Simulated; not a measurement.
# λ, α²F and ρ(T) of MoW in the B2 ordering, part 3 of 4

Each step names its level of theory.

So far, coupling constant λ: step 4 (electron–phonon run: q 2×2×2, k 6×6×6, scattering 8×8×8) 0.335; step 5 (k-mesh 8×8×8, scattering mesh 12×12×12) 0.351. Also resistivity at 300 K (μΩ cm): step 4 6.89; step 5 8.61.

The structure was built from a prototype and need not be the compound's stable phase.

**6. Couplings from displaced supercells: supercell 2×2×2, k 8×8×8**

Level of this step: DFT PBE, scalar-relativistic, plane waves, PAW.

Displaced supercells give the couplings at their own wavevectors under any functional, without linear response.

input.yaml reads:

```yaml
crystal:
  lattice:
    - [3.1723782136, 0.0, 0.0]
    - [0.0, 3.1723782136, 0.0]
    - [0.0, 0.0, 3.1723782136]
  atoms:
    - { symbol: Mo, position: [0.0, 0.0, 0.0] }
    - { symbol: W, position: [0.5, 0.5, 0.5] }
kpoints:
  mp_grid: { grid: [8, 8, 8] }
hamiltonian:
  xc: pbe
scf:
  occupations: { method: methfessel_paxton, width: 0.2 }
output:
  eigenvalues: true
phonons:
  method: fd
  supercell: [2, 2, 2]
  temperatures: { t_max: 1000, t_step: 50 }
  qpath:
    path:
      - [[0.0, 0.0, 0.0], [0.0, 0.5, 0.0], [0.5, 0.5, 0.0], [0.0, 0.0, 0.0], [0.5, 0.5, 0.5], [0.0, 0.5, 0.0]]
      - [[0.5, 0.5, 0.5], [0.5, 0.5, 0.0]]
    npoints: 10
  commensurate_couplings: {}
```

Started as:

```sh
$ dft run input.yaml --threads 4 --pin off --max-ram 8192MiB --backend cpu --events-out ev --progress --plain --runs-dir out
```

Numbers of over 12 decimals in the logs are rounded to 6 here.

What it wrote:

```text
[...]
Crystal: 16 atoms, lattice volume = 255.414 Å³
Basis set: ecut = 420 eV, 4945 PW (Γ), exchange–correlation on 90×90×90 points (8 copies of the dense FFT grid, shifted against one another)
Bands: 144, of which v1, the nominal top of the filled ones, is band 112 counted from 1 (111 counted from 0)
Symmetry: 384 space group operations
k-points: 10 of 64
[...]
SCF iter   1: F=—  HF=-122726.879939 eV  |F-HF|=—  |Δ(HF+E_count)|=         —  Δρ=4.05e-8  dr2=4.39e-12  ethr=1.00e-12  ⟨swp⟩=3.0  Hψ=3606  notcnv=0
[...]
SCF iter   2: F=-122726.879939 eV  HF=-122726.879939 eV  |F-HF|=4.37e-11  |Δ(HF+E_count)|=  2.91e-11  S|Δr|=    0.00e0  Δρ=2.30e-8  dr2=1.44e-12  ethr=1.00e-12  ⟨swp⟩=2.8  Hψ=2778  notcnv=0
SCF 1 converged in 2 iterations: F = -122726.879939 eV  dr2 = 1.44e-12
[...]
Crystal: 2 atoms, lattice volume = 31.927 Å³
Basis set: ecut = 420 eV, 619 PW (Γ), exchange–correlation on 48×48×48 points (8 copies of the dense FFT grid, shifted against one another)
Bands: 18, of which v1, the nominal top of the filled ones, is band 14 counted from 1 (13 counted from 0)
Symmetry: 48 space group operations
k-points: 35 of 512
[...]
SCF iter   2: F=-15340.859992 eV  HF=-15340.859992 eV  |F-HF|=1.46e-11  |Δ(HF+E_count)|=   6.65e-7  S|Δr|=    0.00e0  Δρ=2.30e-7  dr2=1.61e-11  ethr=1.00e-12  ⟨swp⟩=4.5  Hψ=2045  notcnv=0
SCF 2 converged in 2 iterations: F = -15340.859992 eV  dr2 = 1.61e-11
[...]
Symmetry: 6 space group operations
k-points: 13 of 64 (time reversal used)
[...]
SCF iter   7: F=-122726.879890 eV  HF=-122726.879890 eV  |F-HF|=1.46e-11  |Δ(HF+E_count)|=  2.91e-11  S|Δr|=    0.00e0  Δρ=1.03e-8  dr2=2.41e-13  ethr=1.00e-12  ⟨swp⟩=5.3  Hψ=6794  notcnv=0
SCF 3 converged in 7 iterations: F = -122726.879890 eV  dr2 = 2.41e-13
Symmetry: 4 space group operations
k-points: 21 of 64 (time reversal used)
[...]
SCF iter   7: F=-122726.879894 eV  HF=-122726.879894 eV  |F-HF|=1.46e-11  |Δ(HF+E_count)|=  1.46e-11  S|Δr|=    0.00e0  Δρ=1.41e-8  dr2=1.66e-12  ethr=1.00e-12  ⟨swp⟩=5.3  Hψ=11109  notcnv=0
SCF 4 converged in 7 iterations: F = -122726.879894 eV  dr2 = 1.66e-12
[...]
SCF converged after 2 iterations
[...]
Free energy (F): -122726.879939 eV
[...]
Internal energy: -122726.875829 eV  (E = F + TS)
E sigma→0 (E₀):  -122726.878911 eV
Entropy (-TS):   -0.004109 eV (-0.257 meV/atom)
Fermi energy:    21.519372 eV
[...]
--- Band table (eV; the first three rows and the last of 10) ---
  k-point 0: bands = [... 108 lower, 21.1020, 21.1020, 21.1020, 21.1020, 22.3489, 22.3489, 22.3489, 22.6195, ... 28 higher]
  k-point 1: bands = [... 108 lower, 21.3604, 21.3604, 21.3839, 21.3839, 21.5988, 21.5988, 21.5990, 21.9238, ... 28 higher]
  k-point 2: bands = [... 108 lower, 20.7014, 20.7014, 20.8588, 20.8588, 21.7301, 21.7301, 22.3831, 22.3831, ... 28 higher]
  k-point 9: bands = [... 108 lower, 18.7153, 18.7153, 18.7153, 18.7153, 23.4639, 23.4639, 23.4639, 23.4639, ... 28 higher]
--- Phonons: 2 displaced members + reference (amplitude 0.0025 Å, Σ member SCF iterations 14) ---
  symmetry images taken by strict's conditions (phonons.symmetry_images: auto; settled by the electron–phonon couplings asked for (phonons.commensurate_couplings))
  ASR residual: 1.460e-4 → 0.000e0 eV/Å²; symmetrization residual: 2.030e-5 eV/Å²
  largest component of a force at the reference: 2.0e-28 eV/Å
  ASR residual per site (eV/Å²): 4.88e-5 1.46e-4
  Γ frequencies (cm⁻¹): 0.00 0.00 0.00 186.52 186.52 186.52
[...]
--- Electron–phonon couplings at the supercell's wavevectors ---
  state of the undisplaced supercell: not shown to be the lowest
  width 0.149 eV: 0.6090 states/eV per spin and cell of the deck; 1.6 effective pairs of levels carry the sum of the wavevector with the fewest (too few for a mean over the Fermi surface: type a denser kpoints.mp_grid, or phonons.commensurate_couplings.mesh where the run serves it)
[...]
the sum of the mean-square elements of a wavevector's modes changes by up to 551 % from one width to the next
  largest symmetry spillage (the part of a state that a symmetry operation carries out of the states read, times the state's relative weight): 3.3e-15; largest part of a state at the Fermi level at other wavevectors: 2.2e-15; largest part that the displaced supercells' bands leave out of one (if empty, times its weight): 4.6e-6; largest element of a rigid motion over the largest of one site's: 1.2e-15
```

Run time: 18 s. Hardware: 4 threads of Intel Xeon Platinum 8375C at 2.90GHz (Ice Lake), shared host; peak memory 1.5 GiB.

At the supercell's wavevectors; few wavevectors, no converged lambda. Couplings at the supercell's wavevectors:

```tsv
channel	q1	q2	q3	star	mode	omega (meV)	lambda, width 0.149 eV	lambda, width 0.298 eV	<D²> (eV/Å)², width 0.149 eV	<D²> (eV/Å)², width 0.298 eV
1	0	0	0	1	4	23.13	0.03607	0.1598	0.1676	1.091
1	0	0	0	1	5	23.13	0.03607	0.1598	0.1676	1.091
1	0	0	0	1	6	23.13	0.03607	0.1598	0.1676	1.091
1	0	0	0.5	3	1	14.2	0.04692	0.106	0.6314	1.189
1	0	0	0.5	3	2	14.2	0.04692	0.106	0.6314	1.189
1	0	0	0.5	3	3	21.02	0.03005	0.08375	0.4625	1.075
1	0	0	0.5	3	4	21.02	0.03005	0.08375	0.4625	1.075
1	0	0	0.5	3	5	22.33	0.1484	0.1122	4.941	3.114
1	0	0	0.5	3	6	32.31	0.1196	0.09501	4.348	2.88
1	0	0.5	0.5	3	1	14.3	0.08378	0.1956	0.5193	1.53
1	0	0.5	0.5	3	2	19.01	0.05459	0.03765	0.5433	0.4728
1	0	0.5	0.5	3	3	19.01	0.05459	0.03765	0.5433	0.4728
1	0	0.5	0.5	3	4	21.3	0.02134	0.164	0.1532	1.485
1	0	0.5	0.5	3	5	31.88	0.07253	0.06814	1.231	1.459
1	0	0.5	0.5	3	6	31.88	0.07253	0.06814	1.231	1.459
1	0.5	0.5	0.5	1	1	20.29	0.02915	0.05936	0.7393	1.245
1	0.5	0.5	0.5	1	2	20.29	0.02915	0.05936	0.7393	1.245
1	0.5	0.5	0.5	1	3	20.29	0.02915	0.05936	0.7393	1.245
1	0.5	0.5	0.5	1	4	29.12	0.08441	0.0804	2.302	1.814
1	0.5	0.5	0.5	1	5	29.12	0.08441	0.0804	2.302	1.814
1	0.5	0.5	0.5	1	6	29.12	0.08441	0.0804	2.302	1.814
```

Among the solved wavevectors the lowest mode, translations apart, is 114 cm⁻¹, so these are real on this k mesh.

**7. Tight relaxation (PBE+D3(BJ), PAW)**

The cell is relaxed again with the dispersion correction; in a dense metal this tests the correction and need not improve the cell.

This step: DFT PBE+D3(BJ), spin-orbit coupling, plane waves, PAW.

input.yaml, the sections that differ from step 6:

```yaml
kpoints:
  mp_grid: { grid: [10, 10, 10] }
hamiltonian:
  xc: pbe
  dispersion: d3bj
  pseudopotentials: { kind: paw_fr }
output:
  forces: true
  stress: true
  eigenvalues: true
magnetization:
  noncollinear: true
  spin_orbit: true
relax:
  adjacent_minimum: "off"
  f_tol: 0.001
  max_steps: 60
  cell: { stress_tol: 0.01 }
# crystal, scf: as in step 6
# phonons: removed
```

What it wrote:

```text
[the first part of the log is left out]
  E_xc         = -450.809478
  E_vxc        = -468.636407  (∫ρ·V_xc dr)
  E_paw        = -11785.367830  (= ΣΔE_a)
  E_vpaw       = -267.482470  (= ΣTr[D̂ρ^β])
  E_aug_tail   = -0.000018  (compensation charges beyond the density's cutoff)
  E_ewald      = -3266.358859
  E_disp       = -1.429526  (pairwise vdW)
  E_smearing   = -0.001513  (= −TS)
  E_closure    = -0.000000  (closes the sum)
  Σ components = -15368.097745   (vs F -15368.097745, Δ=0.00e0)
[...]
--- Stress (GPa, compression-positive) ---
       -0.007280       0.000000      -0.000000
        0.000000      -0.007280      -0.000000
        0.000000      -0.000000      -0.007280
  P = ⅓ Tr σ = -0.0073 GPa (-0.073 kbar)
--- Band table (eV; the first three rows and the last of 56) ---
[...]
--- Relaxed structure (4 steps of the walk, 3 accepted, 1 SCFs on fresh bases) ---
[...]
cell:  # Å, volume = 31.0929 Å³
    - [3.144517, 0, 0]
    - [0, 3.144517, 0.0]
    - [0, 0.0, 3.144517]
  atoms:
    - { symbol: Mo, position: [0, 0, 0] }
    - { symbol: W, position: [0.500000, 0.500000, 0.500000] }
```

Elapsed: 12 s, on 4 threads; peak memory 0.61 GiB; 45 s of CPU time.

Step by step:

```tsv
step	energy less that of the first step (eV)	largest force component (eV/Å)	pressure (GPa)	volume (Å³)
1	0.0000	0.0000	-7.41	31.93
2	0.1273	0.0000	23.97	28.99
3	-0.0198	0.0000	-0.83	31.18
4	-0.0201	0.0000	-0.01	31.09
5	-0.0197	0.0000	-0.01	31.09
```

The log counts 1 steps on a newly chosen plane-wave basis, not all of them marked here; energy and pressure can jump at such steps. Relaxation step 2 was tried and not accepted.

```tsv
conventional cell, symmetrised	before	after	change
a (Å)	3.172	3.145	-0.9 %
b (Å)	3.172	3.145	-0.9 %
c (Å)	3.172	3.145	-0.9 %
volume (Å³/atom)	15.96	15.55	-2.6 %
```

Final coordinates:

```
Mo W
1.0
     3.14452    0.00000    0.00000
     0.00000    3.14452    0.00000
     0.00000    0.00000    3.14452
Mo W
1 1
Direct
  0.00000 0.00000 0.00000
  0.50000 0.50000 0.50000
```

Numbers from this step:

```
pressure        : -0.007280 GPa
volume per atom : 15.55 Å³
```

The largest force is now zero by symmetry and the largest stress component 0.0073 GPa, small enough for phonons.

**8. Coupling and resistivity: D3(BJ) dispersion, spin–orbit coupling**

Spin–orbit coupling splits bands near the Fermi level of heavy elements; the run uses the base functional.

input.yaml, the sections that differ from step 7:

```yaml
crystal:
  lattice:
    - [3.144516587, 0.0, 0.0]
    - [0.0, 3.144516587, 0.0]
    - [0.0, 0.0, 3.144516587]
  atoms:
    - { symbol: Mo, position: [0.0, 0.0, 0.0] }
    - { symbol: W, position: [0.5, 0.5, 0.5] }
kpoints:
  mp_grid: { grid: [6, 6, 6] }
output:
  eigenvalues: true
phonons:
  method: dfpt
  qmesh: [2, 2, 2]
  temperatures: { t_max: 1000, t_step: 50 }
  qpath:
    path:
      - [[0.0, 0.0, 0.0], [0.0, 0.5, 0.0], [0.5, 0.5, 0.0], [0.0, 0.0, 0.0], [0.5, 0.5, 0.5], [0.0, 0.5, 0.0]]
      - [[0.5, 0.5, 0.5], [0.5, 0.5, 0.0]]
    npoints: 10
  electrical_resistivity:
    mesh: [8, 8, 8]
    temperatures: [20.0, 50.0, 77.0, 100.0, 150.0, 200.0, 300.0, 400.0, 600.0, 800.0]
  electron_occupations: "off"
# hamiltonian, scf, magnetization: as in step 7
# relax: removed
```

What it wrote:

```text
[...]
non-collinear run that drives no moment, with spin-orbit: no starting moment large enough to seed its density (crystal.atoms[].spin), no starting occupations that ask for one, no magnetisation constraint and no magnetic field, so the semilocal B_xc is pinned to zero
Crystal: 2 atoms, lattice volume = 31.093 Å³
Basis set: ecut = 420 eV, 619 PW (Γ), exchange–correlation on 48×48×48 points (8 copies of the dense FFT grid, shifted against one another)
Bands: 36, of which v1, the nominal top of the filled ones, is band 28 counted from 1 (27 counted from 0)
Symmetry: 48 space group operations + 48 with time reversal
k-points: 20 of 216
Projection manifold: j_resolved (fully-relativistic pseudo-atomic orbitals)
[...]
SCF iter   1: F=—  HF=-15369.018130 eV  |F-HF|=—  |Δ(HF+E_count)|=         —  Δρ=9.69e-2  dr2=3.52e0  dr2_m=0.00e0 (ungated)  ethr=3.10e-3  |M|=0.00e0 ∫|m|=0.00e0 μB  |m|>n=0.0e0 m-floor=0.0e0 τ_xc=0.0e0  β_m=0.30  ⟨swp⟩=5.5  Hψ=1585  notcnv=0
[...]
SCF iter   9: F=-15368.134092 eV  HF=-15368.134092 eV  |F-HF|=5.46e-12  |Δ(HF+E_count)|=  8.91e-11  S|Δr|=    0.00e0  Δρ=3.69e-7  dr2=6.51e-12  dr2_m=0.00e0 (ungated)  ethr=1.00e-12  |M|=0.00e0 ∫|m|=0.00e0 μB  |m|>n=0.0e0 m-floor=0.0e0 τ_xc=0.0e0  ⟨swp⟩=9.1  Hψ=2194  notcnv=0
SCF 1 converged in 9 iterations: F = -15368.134092 eV  dr2 = 6.51e-12
[...]
Projection manifold: j_resolved (fully-relativistic pseudo-atomic orbitals)
[...]
SCF iter   3: F=-15368.134092 eV  HF=-15368.134092 eV  |F-HF|=0.00e0  |Δ(HF+E_count)|=    0.00e0  S|Δr|=    0.00e0  Δρ=2.71e-7  dr2=4.30e-12  dr2_m=0.00e0 (ungated)  ethr=1.00e-12  |M|=0.00e0 ∫|m|=0.00e0 μB  |m|>n=0.0e0 m-floor=0.0e0 τ_xc=0.0e0  ⟨swp⟩=2.0  Hψ=905  notcnv=0
SCF 2 converged in 3 iterations: F = -15368.134092 eV  dr2 = 4.30e-12
[...]
Projection manifold: j_resolved (fully-relativistic pseudo-atomic orbitals)
SCF iter   1: F=—  HF=-15369.018130 eV  |F-HF|=—  |Δ(HF+E_count)|=         —  Δρ=9.69e-2  dr2=3.52e0  dr2_m=0.00e0 (ungated)  ethr=3.10e-3  |M|=0.00e0 ∫|m|=0.00e0 μB  |m|>n=0.0e0 m-floor=0.0e0 τ_xc=0.0e0  β_m=0.30  ⟨swp⟩=5.5  Hψ=1585  notcnv=0
[...]
SCF iter   9: F=-15368.134092 eV  HF=-15368.134092 eV  |F-HF|=1.82e-12  |Δ(HF+E_count)|=  8.91e-11  S|Δr|=    0.00e0  Δρ=3.68e-7  dr2=6.50e-12  dr2_m=0.00e0 (ungated)  ethr=1.00e-12  |M|=0.00e0 ∫|m|=0.00e0 μB  |m|>n=0.0e0 m-floor=0.0e0 τ_xc=0.0e0  ⟨swp⟩=2.6  Hψ=1337  notcnv=0
SCF 3 converged in 9 iterations: F = -15368.134092 eV  dr2 = 6.50e-12
[...]
SCF converged after 9 iterations
[...]
Magnetization: |M| = 0.0000 μB,  M = (+0.0000, +0.0000, +0.0000) μB
Absolute magnetization: 0.0000 μB (∫|m|)
  site 0: m = (+0.0000, +0.0000, +0.0000) μB, |m| = 0.0000 μB  (R = 1.12 Å)
  site 1: m = (+0.0000, +0.0000, +0.0000) μB, |m| = 0.0000 μB  (R = 1.12 Å)
Free energy (F): -15368.134092 eV
[...]
Internal energy: -15368.142030 eV  (E = F + TS)
E sigma→0 (E₀):  -15368.136076 eV
Entropy (-TS):   0.007938 eV (3.969 meV/atom)
Fermi energy:    22.282032 eV
[...]
--- Band table (eV; the first three rows and the last of 20) ---
  k-point 0: bands = [... 24 lower, 20.7637, 20.7637, 21.0634, 21.0634, 24.1833, 24.1833, 24.1833, 24.1833, ... 4 higher]
  k-point 1: bands = [... 24 lower, 20.8604, 20.8604, 21.2186, 21.2186, 23.3083, 23.3083, 24.4623, 24.4623, ... 4 higher]
  k-point 2: bands = [... 24 lower, 20.9947, 20.9947, 21.3906, 21.3906, 22.0593, 22.0593, 22.8179, 22.8179, ... 4 higher]
  k-point 19: bands = [... 24 lower, 19.5247, 19.5247, 19.5247, 19.5247, 24.6842, 24.6842, 24.6842, 24.6842, ... 4 higher]
[...]
ASR residual: 1.578e-4 → 0.000e0 eV/Å²; symmetrization residual: 3.044e-7 eV/Å²
  pairwise dispersion correction: d3bj (s6 = 1.0, s8 = 0.7875, a1 = 0.4289, a2_bohr = 4.4407), with the weights of each atom's references fixed at the reference crystal's, and the forces and stress that the weights' published response gives there kept as a pressure on the atom's counted neighbours (hamiltonian.dispersion)
  ASR residual per site (eV/Å²): 5.97e-5 1.58e-4
  Γ frequencies (cm⁻¹): 0.00 0.00 0.00 193.18 193.18 193.18
--- Phonons (arbitrary-q DFPT): 4 irreducible q on the 2×2×2 mesh ---
[...]
interpolated dispersion: 62 rows × 6 modes
[...]
--- Electrical resistivity: potentials and phonons of a 2×2×2 supercell ---
[...]
at the Fermi level of each mesh (of a tensor a third of its trace):
[...]
8×8×8                     0.4724              6.7529    0.3143    0.2805          22.158
          4×4×4                     0.3192              4.8578    0.2195    0.2001          22.074
  resistivity on the deck's mesh, µΩ·cm:
[...]
20.00     1.3862e-3              no     1.3862e-3     1.3862e-3     1.3862e-3       2.6612e-3         1.7440e-3
     50.00     1.4834e-1              no     1.4834e-1     1.4834e-1     1.4834e-1       2.2045e-1         1.6048e-1
     77.00     6.3621e-1              no     6.3621e-1     6.3621e-1     6.3621e-1       8.0069e-1         6.8596e-1
    100.00      1.2275e0              no      1.2275e0      1.2275e0      1.2275e0        1.4324e0          1.3258e0
    150.00      2.6501e0              no      2.6501e0      2.6501e0      2.6501e0        2.8892e0          2.8631e0
    200.00      4.0435e0              no      4.0435e0      4.0435e0      4.0435e0        4.3231e0          4.3637e0
    300.00      6.6675e0              no      6.6675e0      6.6675e0      6.6675e0        7.0929e0          7.1846e0
    400.00      9.1530e0              no      9.1530e0      9.1530e0      9.1530e0        9.7974e0          9.8537e0
    600.00      1.3888e1              no      1.3888e1      1.3888e1      1.3888e1        1.5148e1          1.4933e1
    800.00      1.8417e1              no      1.8417e1      1.8417e1      1.8417e1        2.0473e1          1.9777e1
[...]
vibrations of 8 cells: unjudged by the run; compare a larger repeat
[...]
```

The job ended after 56 s (4 threads; peak memory 0.85 GiB; 3.4 min of CPU time).

This step gave:

| Property | Result |
| --- | --- |
| zero point energy | 0.06962 eV/cell |
| highest frequency, solved or plainly interpolated | 280.6 cm⁻¹ |
| Debye temperature (second moment) | 361 K |
| resistivity at 300 K | 6.667 μΩ cm |
| coupling constant λ | 0.3143 |
| density of states at the Fermi level | 0.4724 states/eV a spin and cell |
| log mean phonon energy ħω_log | 22.16 meV |
| transport coupling constant λ_tr | 0.2805, 0.2805, 0.2805 (xx, yy, zz) |
| Drude plasma energy | 6.753, 6.753, 6.753 eV (xx, yy, zz) |
| resistivity times mean free path | 8.653, 8.653, 8.653 × 10⁻¹⁶ Ω m² (xx, yy, zz) |
| second-moment phonon energy ħω₂ | 23.76 meV, from the broadened α²F curve |
| coupling λ by branch | 0.0537, 0.0358, 0.0468, 0.0755, 0.0577, 0.0449 (branches by rank of frequency) |

The Eliashberg function α²F has structure finer than the step of the table below, so its rows give means over 1 meV, whole bins alone (the curve runs from 0.136 to 34.7 meV). Peaks (meV: height): α²F 20.8: 0.381, 23.8: 0.515, 33.3: 0.214; α²F tr 20.8: 0.326, 23.8: 0.426, 33.3: 0.198.

The Eliashberg function α²F by phonon energy; means over each step:

```tsv
phonon energy (meV)	α²F	α²F tr
3	5.1e-5	5.2e-6
4	1.8e-4	9.2e-5
5	4.5e-4	2.3e-4
6	0.00112	6.1e-4
7	0.00186	0.00111
8	0.00281	0.00183
9	0.00410	0.00299
10	0.00626	0.00503
11	0.0101	0.00855
12	0.0152	0.0132
13	0.0224	0.0197
14	0.0388	0.0342
15	0.0805	0.0710
16	0.132	0.112
17	0.159	0.130
18	0.121	0.113
19	0.137	0.137
20	0.159	0.156
21	0.256	0.238
22	0.0871	0.0794
23	0.216	0.174
24	0.428	0.351
25	0.299	0.247
26	0.178	0.161
27	0.139	0.130
28	0.137	0.131
29	0.144	0.138
30	0.149	0.139
31	0.155	0.148
32	0.174	0.169
33	0.197	0.180
34	0.155	0.149
```

Resistivity, by row:

```tsv
T (K)	ρ_xx (μΩ cm)	ρ_yy	ρ_zz	ρ by Ziman's lowest order, mean	ρ by relaxation times, mean	within 2 % of the coarser mesh
20	0.001386	0.001386	0.001386	0.002661	0.001744	no
50	0.1483	0.1483	0.1483	0.2205	0.1605	no
77	0.6362	0.6362	0.6362	0.8007	0.686	no
100	1.227	1.227	1.227	1.432	1.326	no
150	2.65	2.65	2.65	2.889	2.863	no
200	4.043	4.043	4.043	4.323	4.364	no
300	6.667	6.667	6.667	7.093	7.185	no
400	9.153	9.153	9.153	9.797	9.854	no
600	13.89	13.89	13.89	15.15	14.93	no
800	18.42	18.42	18.42	20.47	19.78	no
```

By its own test the run is not converged in the mesh. λ = 0.314 and 6.67 μΩ cm at 300 K, against 0.335 and 6.89 in the run with q 2×2×2, k 6×6×6, scattering 8×8×8 (-6.3 % and -3.2 %). The run's own test puts 30 % between its two finest meshes on the component of the resistivity at 300 K that moves most, more than that change; on the next coarser mesh the mean ρ changes by -4.8 % between the two runs, against -3.2 % on the finest. By the run's own test λ moves by 30 % between its two finest scattering meshes.

(Continued in part 4 of 4.)

[Logs are printed without paths, hosts, clocks, repeated set-up lines and the standing remarks that a program may print on its own settings, such as how far it seeks lower states.]

[Hosts, paths, dates, database ids (printed as entryN), source tags and the programs' standing remarks are cut or masked in the printed files.]
